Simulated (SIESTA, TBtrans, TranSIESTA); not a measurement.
# 1 layer of BaO(001) between Ca(100) leads: electron transport, first of a series

Aim: the trend of the conductance over a series that starts from 1 layer of BaO(001) between Ca(100) leads. The current runs along the third cell vector; the first and last atoms are layers of the leads.

Calculated with SIESTA 5.4.2, TranSIESTA 5.4.2 and TBtrans 5.4.2; PBE, numerical atomic orbitals (DZP), PseudoDojo norm-conserving files converted to PSML; Green functions with half-infinite leads, in the first sound run; inputs show where later runs differ.

## (1) Starting point

The cell holds 15 atoms: 13 Ca, 1 O and 1 Ba. Its edges and angles: a = 3.903 Å, b = 3.903 Å, c = 37.920 Å, α = 90.0°, β = 90.0°, γ = 90.0°. Regions: left electrode layer, 4 atoms (4 Ca); scattering region, 7 atoms (5 Ca, 1 O and 1 Ba); right electrode layer, 4 atoms (4 Ca). The structure's axis is c.

Structure file:

```xyz
15
Lattice="3.9032 0.0000 0.0000 0.0000 3.9032 0.0000 0.0000 0.0000 37.9200" Properties=species:S:1:pos:R:3 pbc="T T T"
Ca    0.0000    0.0000    1.3800
Ca    1.9516    1.9516    4.1400
Ca    0.0000    0.0000    6.9000
Ca    1.9516    1.9516    9.6600
Ca    0.0000    0.0000   12.4200
Ca    1.9516    1.9516   15.1800
O     1.9516    1.9516   17.5800
Ba    0.0000    0.0000   17.5800
Ca    1.9516    1.9516   19.9800
Ca    0.0000    0.0000   22.7400
Ca    1.9516    1.9516   25.5000
Ca    0.0000    0.0000   28.2600
Ca    1.9516    1.9516   31.0200
Ca    0.0000    0.0000   33.7800
Ca    1.9516    1.9516   36.5400
```

## (2) The electrode

The half-infinite leads enter through self-energies, which come from the Hamiltonian of one bulk principal layer. This run also gives the lead's Fermi level, to which the junction is matched.

File ELEC.fdf:

```
SystemLabel ELEC
NumberOfAtoms 4
NumberOfSpecies 3
%block ChemicalSpeciesLabel
  1 20 Ca
  2 8 O
  3 56 Ba
%endblock ChemicalSpeciesLabel
LatticeConstant 1.0 Ang
%block LatticeVectors
  3.903229 0.000000 0.000000
  0.000000 3.903229 0.000000
  0.000000 0.000000 11.040000
%endblock LatticeVectors
AtomicCoordinatesFormat Ang
%block AtomicCoordinatesAndAtomicSpecies
  0.000000 0.000000 1.380000 1
  1.951615 1.951615 4.140000 1
  0.000000 0.000000 6.900000 1
  1.951615 1.951615 9.660000 1
%endblock AtomicCoordinatesAndAtomicSpecies
XC.Functional GGA
XC.Authors PBE
PAO.BasisSize DZP
PAO.EnergyShift 0.01 Ry
PAO.SplitNorm 0.15
Mesh.Cutoff 300 Ry
ElectronicTemperature 300 K
Spin non-polarized
MaxSCFIterations 200
SCF.MustConverge true
SCF.DM.Tolerance 0.0001
SCF.H.Tolerance 0.001 eV
SCF.Mixer.Method Pulay
SCF.Mixer.Weight 0.05
SCF.Mixer.History 10
WriteMullikenPop 1
%block kgrid.MonkhorstPack
  8 0 0 0.0
  0 8 0 0.0
  0 0 10 0.0
%endblock kgrid.MonkhorstPack
Diag.ParallelOverK true
TS.HS.Save true
TS.DE.Save true
```

On the command line:

```
$ OMP_NUM_THREADS=1 mpirun -n 4 siesta ELEC.fdf > s0.lead.out
```

The log of the run:

```text
[set-up: chosen lines alone; mixer, timer, moment and ruler lines and repeats of a warning are left out throughout]
                           *  WELCOME TO SIESTA  *
reinit: Reading from file ELEC.fdf
reinit: System Label: ELEC
Semicore shell(s) with  8 electrons included in the valence for Ca
Semicore shell(s) with  8 electrons included in the valence for Ba
%block PAO.Basis                 # Define Basis set
# WARNING: This information might be incomplete!
Ca                    4                    # Species label, number of l-shells
 n=3   0   1                         # n, l, Nzeta
   3.189
   1.000
 n=4   0   2                         # n, l, Nzeta
   8.412      6.393
   1.000      1.000
 n=3   1   1                         # n, l, Nzeta
   3.626
   1.000
 n=4   1   1                         # n, l, Nzeta
   8.412
   1.000
O                     2                    # Species label, number of l-shells
 n=2   0   2                         # n, l, Nzeta
   3.532      2.299
   1.000      1.000
 n=2   1   2 P   1                   # n, l, Nzeta, Polarization, NzetaPol
   4.300      2.782
   1.000      1.000
Ba                    4                    # Species label, number of l-shells
 n=5   0   1                         # n, l, Nzeta
   3.968
   1.000
 n=6   0   2                         # n, l, Nzeta
   9.372      7.261
   1.000      1.000
 n=5   1   1                         # n, l, Nzeta
   4.677
   1.000
 n=6   1   1                         # n, l, Nzeta
   9.372
   1.000
%endblock PAO.Basis
siesta: System type = bulk
initatomlists: Number of atoms, orbitals, and projectors:      4    36    72
redata: Spin configuration                          = none
redata: Mesh Cutoff                                 =   300.0000 Ry
redata: Max. number of SCF Iter                     =      200
Total number of electrons:    40.000000
siesta: k-grid: Number of k-points = 360
Attempting to read DM from file... Failed...
InitMesh: MESH = 48 x 48 x 120 = 276480
InitMesh: Mesh cutoff (required, used) =   300.000   326.532 Ry
[...]
iscf     Eharris(eV)        E_KS(eV)     FreeEng(eV)     dDmax    Ef(eV) dHmax(eV)
   scf:    1    -4199.940987    -4208.191082    -4208.196575  0.452945 -3.006179  2.286814
   scf:    2    -4208.242110    -4208.216678    -4208.222169  0.010411 -3.011480  2.144781
   scf:    3    -4208.542277    -4208.395917    -4208.401301  0.141902 -3.088090  0.026176
   scf:    4    -4208.388856    -4208.392705    -4208.398068  0.019112 -3.102253  0.294070
   scf:    5    -4208.398595    -4208.395935    -4208.401321  0.017819 -3.094034  0.003368
mix: Pulay -- inversion failed, > SVD [rank/size] 2 / 4
   scf:    6    -4208.395936    -4208.395936    -4208.401321  0.000205 -3.093938  0.000046
   scf:    7    -4208.395936    -4208.395936    -4208.401321  0.000002 -3.093937  0.000029
SCF Convergence by DM+H criterion
max |DM_out - DM_in|         :     0.0000023581
max |H_out - H_in|      (eV) :     0.0000292554
SCF cycle converged after 7 iterations
[...]
siesta: E_KS(eV) =            -4208.3959
[...]
Max    0.000001    constrained
[...]
siesta: Final energy (eV):
siesta:  Band Struct. =   -1075.701957
siesta:       Kinetic =    1411.203488
siesta:       Hartree =    1051.393680
siesta:         Edftu =       0.000000
siesta:       Eso     =       0.000000
siesta:    Ext. field =       0.000000
siesta:         Exch. =    -734.808490
siesta:         Corr. =     -53.410387
siesta:     Bulk bias =       0.000000
siesta:   Exch.-corr. =    -788.218877
siesta:  Ion-electron =   -3847.637922
siesta:       Ion-ion =   -2035.136305
siesta:       Ekinion =       0.000000
siesta: D3 dispersion =       0.000000
siesta:         Total =   -4208.395936
siesta:         Fermi =      -3.093937
[...]
WARNING: BASIS_ENTHALPY and BASIS_HARRIS_ENTHALPY files are deprecated. They will be removed in future releases.
[...]
Mulliken Atomic Populations:
Atom #   charge [q] valence [e]  Species
     1    -0.000000   10.000000  Ca
     2     0.000000   10.000000  Ca
     3    -0.000000   10.000000  Ca
     4     0.000000   10.000000  Ca
--------------------
 Total    -0.000000
[...]
Job completed
Job completed
```

Run time: 5.8 s. Hardware: 4 MPI ranks of AMD EPYC 9R14 (Zen 4), shared host; peak memory 0.8 GiB.

This step gave:

| Quantity | Value |
| --- | --- |
| free energy | -4208.4013 eV |
| Fermi energy | -3.094 eV |
| orbitals | 36 |
| largest coupling past the next principal layer | 0 eV |

SIESTA lists orbital radii in bohr. The longest on the lead's atoms, 8.41 bohr, is 4.45 Å, so two such orbitals overlap up to 8.90 Å; the nearest atoms of layers two apart are 14.07 Å apart. The projectors of the pseudopotentials let the Hamiltonian reach a little farther than the overlap.

A principal layer may touch only the next one. The stored Hamiltonian has no element past the next layer.

(Part 1 of 4 ends here.)

[Logs are printed without paths, hosts, clocks, repeated set-up lines and the standing remarks that a program may print on its own settings, such as how far it seeks lower states.]

[Hosts, paths, dates, database ids (printed as entryN), source tags and the programs' standing remarks are cut or masked in the printed files.]

[The hand estimate by Mott's formula is printed only where it lies within 25 % of the full integral.]
